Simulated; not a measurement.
## SrCl2 (fluorite (111) film, 3 layers): the gap up the ladder of methods

Wanted: a ladder of band gaps for SrCl2 (fluorite (111) film, 3 layers), from density functionals to G0W0.

Method: density functionals, hybrids and G0W0, plane waves, PAW.

Most raw output is cut from this account.

**1. The structure**

The cell holds 9 atoms: 6 Cl and 3 Sr. Its edges and angles: a = 4.933 Å, b = 4.933 Å, c = 42.200 Å, α = 90.0°, β = 90.0°, γ = 120.0°. It derives from SrCl2. Vacuum lies along c.

The structure was relaxed with LDA (ions only). The runs that relaxed it are not among those shown. The default PAW set here is soft_2. Its files were made with PBE. The Coulomb interaction is cut off across the vacuum.

**2. LDA on the 6×6×1 mesh**

Levels along a band path and on the mesh show where this functional puts the band edges.

This step: DFT, LDA, plane waves, PAW.

input.yaml reads:

```yaml
crystal:
  lattice:
    - [4.9332718803, 0.0, 0.0]
    - [-2.4666359402, 4.2723387721, 0.0]
    - [0.0, 0.0, 42.2]
  atoms:
    - { symbol: Cl, position: [0.6666666667, 0.3333333333, 0.5685053322] }
    - { symbol: Sr, position: [0.0, 0.0, 0.5896066622] }
    - { symbol: Cl, position: [0.3333333333, 0.6666666667, 0.612664676] }
    - { symbol: Cl, position: [0.3333333333, 0.6666666667, 0.4785028451] }
    - { symbol: Sr, position: [0.6666666667, 0.3333333333, 0.5] }
    - { symbol: Cl, position: [0.0, 0.0, 0.5214971549] }
    - { symbol: Cl, position: [0.0, 0.0, 0.387335324] }
    - { symbol: Sr, position: [0.3333333333, 0.6666666667, 0.4103933378] }
    - { symbol: Cl, position: [0.6666666667, 0.3333333333, 0.4314946678] }
  periodic: [true, true, false]
kpoints:
  mp_grid: { grid: [6, 6, 1] }
  band_path:
    path:
      - [0, 0, 0]
      - [0.5, 0, 0]
      - [0.3333333333333, 0.3333333333333, 0]
      - [0, 0, 0]
    npoints: 10
hamiltonian:
  xc: lda
scf:
  occupations: { method: fermi_dirac, width: 0.02 }
  n_extra_bands: 7
output:
  eigenvalues: true
  forces: true
  stress: true
  write_density: true
  write_potential: true
  elf: true
  volumetric_format: npy
```

Run with:

```console
$ dft run input.yaml --threads 4 --pin off --max-ram 17510MiB --backend cpu --events-out ev --progress --plain --runs-dir out
```

The job ended after 20 s (4 threads of Arm Neoverse V1, shared host; peak memory 1.4 GiB).

Numbers from this step:

```
filled bands                    : 36
gap                             : 5.018 eV
valence top at                  : M
conduction bottom at            : Γ
least direct gap                : 5.295 eV
cell height                     : 42.2 Å
thickness between outer atoms   : 9.509 Å
ionisation potential (top face) : 7.188 eV
electron affinity (top face)    : 2.170 eV
```

Over mesh and path the gap is 5.018 eV, from k = (0.500, 0.000, 0.000) to k = Γ. The least direct gap found is 5.295 eV, at k = Γ. The program's warnings for this run: xc potential rough in thin density.

**3. LDA+SOC on the 6×6×1 mesh**

This run has two-component orbitals with spin-orbit coupling.

This step: DFT, LDA with spin-orbit coupling, plane waves, PAW.

input.yaml, the sections that differ from step 2:

```yaml
kpoints:
  mp_grid: { grid: [6, 6, 1] }
  band_path:
    path: [[0.0, 0.0, 0.0], [0.5, 0.0, 0.0], [0.3333333333, 0.3333333333, 0.0]]
    npoints: 1
scf:
  occupations: { method: fixed }
  n_extra_bands: 14
magnetization:
  noncollinear: true
  spin_orbit: true
output:
  eigenvalues: true
  forces: true
  stress: true
# crystal, hamiltonian: as in step 2
```

Wall time 87 s (4 threads); peak memory 3.9 GiB.

This step gave:

| Property | Result |
| --- | --- |
| gap | 5.017 eV |
| valence top at | M |
| conduction bottom at | Γ |
| least direct gap | 5.245 eV |
| cell height | 42.2 Å |
| thickness between outer atoms | 9.509 Å |
| ionisation potential (top face) | 7.186 eV |
| electron affinity (top face) | 2.169 eV |

Over mesh and listed points the gap is 5.017 eV, from k = (0.500, 0.000, 0.000) to k = Γ. The least direct gap found is 5.245 eV, at k = Γ. LDA+SOC against LDA: 5.017 − 5.018 = −0.001 eV, with the same mesh, set of files (read in its fully relativistic form for the spin-orbit run) and cutoff, and both edges at the same k points. The spin-orbit run sees mesh and listed points alone, so its gap is an upper bound: the coupling can move an edge off these points, and the change over the zone, its sign included where it is small, is not known.

**4. HSE06 on the 3×3×1 mesh**

HSE06 mixes in a quarter of exact exchange at short range.

This step: DFT, HSE06, plane waves, PAW.

input.yaml: that of step 3 with these lines changed.

```diff
@@ -17,3 +17,3 @@
 kpoints:
-  mp_grid: { grid: [6, 6, 1] }
+  mp_grid: { grid: [3, 3, 1] }
   band_path:
@@ -22,12 +22,7 @@
 hamiltonian:
-  xc: lda
+  xc: hse06
 scf:
   occupations: { method: fixed }
-  n_extra_bands: 14
-magnetization:
-  noncollinear: true
-  spin_orbit: true
+  n_extra_bands: 7
 output:
   eigenvalues: true
-  forces: true
-  stress: true
```

It took 3.6 min on 4 threads; peak memory 8.3 GiB; 14 min of CPU time.

This step gave:

| Quantity | Value |
| --- | --- |
| gap | 6.533 eV |
| valence top at | M |
| conduction bottom at | Γ |
| least direct gap | 6.822 eV |
| ionisation potential (top face) | 7.887 eV |
| electron affinity (top face) | 1.354 eV |
| exact-exchange fraction | 0.25 |

Over mesh and listed points the gap is 6.533 eV, from k = (0.500, 0.000, 0.000) to k = Γ. The least direct gap found is 6.822 eV, at k = Γ. On the 3×3×1 mesh alone the same run gives 6.633 eV, so that mesh misses an edge of HSE06: 6.633 − 6.533 = +0.100 eV. HSE06 against LDA: 6.533 − 5.018 = +1.515 eV. The runs also differ in mesh (6×6×1 and 3×3×1), so how much of this comes from the functional alone is not known.

**5. G0W0@LDA, 3×3×1 mesh, 1058 empty bands, screening to 65 eV**

G0W0 replaces the xc potential by a self-energy built once from the orbitals of the start. Levels are corrected in the window of bands that the input names, at points of the mesh.

This step: G0W0 on LDA, plane waves, PAW.

input.yaml: that of step 4 with these lines changed.

```diff
@@ -18,11 +18,12 @@
   mp_grid: { grid: [3, 3, 1] }
-  band_path:
-    path: [[0.0, 0.0, 0.0], [0.5, 0.0, 0.0], [0.3333333333, 0.3333333333, 0.0]]
-    npoints: 1
 hamiltonian:
-  xc: hse06
+  xc: lda
 scf:
   occupations: { method: fixed }
-  n_extra_bands: 7
-output:
-  eigenvalues: true
+  convergence: { dr2_threshold: 1.0e-10 }
+gw:
+  n_empty_bands: 1058
+  ecut_chi: 65.0
+  qp_bands: [v3, c3]
+  qp_kpoints: band_edges
+  screening: { model: contour_deformation }
```

Wall time 8.7 min (4 threads); peak memory 10 GiB; 33 min of CPU time.

Numbers from this step:

* bands summed: 1094
* plane waves in the screening matrix: 1081
* G0W0 gap over the corrected points: 7.845 eV
* k of the valence top: 0, 0.3333, 0
* k of the conduction bottom: 0, 0, 0
* starting gap on the mesh: 5.112 eV
* Z at the valence top: 0.8004
* Z at the conduction bottom: 0.8692
* least direct G0W0 gap over the corrected points: 8.009 eV

Over all 3 irreducible mesh points the G0W0 gap is 7.845 eV, from k = (0.000, 0.333, 0.000) to k = Γ. The LDA gap of this run on the mesh is 5.112 eV. The two states that bound the G0W0 gap lie that far apart at the start, so the correction of the gap is 7.845 − 5.112 = +2.733 eV.

**6. The ladder**

Each gap is the least one over the points named; times are wall times on shared hosts, not benchmarks. A G0W0 time includes the run's own self-consistent start. Runs with listed points see these and the mesh alone, so an edge that moves elsewhere is missed. Rows marked * are further runs, not shown as steps, whose inputs differ from the G0W0 step on the same start in the columns given; solver thresholds can differ too.

| level | mesh | files, cutoff | bands summed, screening | points | gap (eV) | valence top | conduction bottom | least direct gap (eV) | time |
| --- | --- | --- | --- | --- | --- | --- | --- | --- | --- |
| LDA | 6×6×1 | soft_2 PAW, 420 eV | - | mesh and path | 5.018 | (0.500, 0.000, 0.000) | Γ | 5.295 | 20 s |
| LDA+SOC | 6×6×1 | soft_2 PAW, 420 eV | - | mesh and listed points | 5.017 | (0.500, 0.000, 0.000) | Γ | 5.245 | 87 s |
| HSE06 | 3×3×1 | soft_2 PAW, 420 eV | - | mesh and listed points | 6.533 | (0.500, 0.000, 0.000) | Γ | 6.822 | 3.6 min |
| G0W0@LDA* | 3×3×1 | soft_2 PAW, 420 eV | 472, 36 eV | all 3 irreducible mesh points | 7.696 | (0.000, 0.333, 0.000) | Γ | 7.853 | 1.7 min |
| G0W0@LDA | 3×3×1 | soft_2 PAW, 420 eV | 1094, 65 eV | all 3 irreducible mesh points | 7.845 | (0.000, 0.333, 0.000) | Γ | 8.009 | 8.7 min |

**7. Outcome**

- LDA, over mesh and path: 5.018 eV
- LDA+SOC, over mesh and listed points: 5.017 eV
- HSE06, over mesh and listed points: 6.533 eV
- G0W0@LDA (1094 bands, 3×3×1), over all 3 irreducible mesh points: 7.845 eV
- known limits: finite bands, screening cutoff and k mesh; no spin-orbit coupling in G0W0; screening cutoff under 40 eV in some runs

The rows run from 5.017 eV (LDA+SOC) to 7.845 eV (G0W0@LDA (1094 bands, 3×3×1)). They differ in mesh, bands and screening cutoff of G0W0 and the points over which the gap was sought as well as in level, so only pairs that share these are like for like. LDA+SOC against LDA: 5.017 − 5.018 = −0.001 eV, with the same mesh, set of files (read in its fully relativistic form for the spin-orbit run) and cutoff, and both edges at the same k points. The spin-orbit run sees mesh and listed points alone, so its gap is an upper bound: the coupling can move an edge off these points, and the change over the zone, its sign included where it is small, is not known. G0W0@LDA (1094 bands, 3×3×1) moves the gap of its own start on the mesh by 7.845 − 5.112 = +2.733 eV, between the same two levels. Over mesh and path, LDA puts the valence top at k = (0.500, 0.000, 0.000), where no G0W0 correction was computed. The G0W0 gap over the whole zone is therefore not known from this run; at its settings it can only be equal to or under the 7.845 eV found, and no correction is carried over from another point. For the start itself the gap is 5.018 eV over mesh and path and 5.112 eV on the mesh of the G0W0 run, in runs that differ in mesh (6×6×1 and 3×3×1). What spin-orbit coupling does to the G0W0 levels was not computed, so no sum with the G0W0 gap is formed. For G0W0@LDA: from 472 bands and 36 eV to 1094 bands and 65 eV the gap moves by 7.845 − 7.696 = +0.149 eV; bands and screening cutoff rise together, so their parts are not told apart. Two runs can't test a law of convergence, so the limit is not known. The G0W0 runs are scalar-relativistic. No pair of G0W0 runs that differ in the mesh alone is shown (3×3×1 is a supercell whose nearest images lie 15 Å apart), so the error from the mesh is not known here. G0W0 is shown with one set of atomic data (soft_2 PAW), so the error from the files is not known here. A screening cutoff under 40 eV is crude: G0W0@LDA with 472 bands at 36 eV.

[Paths, hosts, dates, memory and timing lines, banners, echoed tables and standing remarks are left out of the program output.]

[Logs are printed without paths, hosts, clocks, repeated set-up lines and the standing remarks that a program may print on its own settings, such as how far it seeks lower states.]

[Runs of the session that timed out or met a known fault of the program may be left out.]

[Cells called generated may have been cut or substituted from an entry of the Crystallography Open Database or the Materials Project.]

[Hosts, paths, dates, database ids (printed as entryN), source tags and the programs' standing remarks are cut or masked in the printed files.]
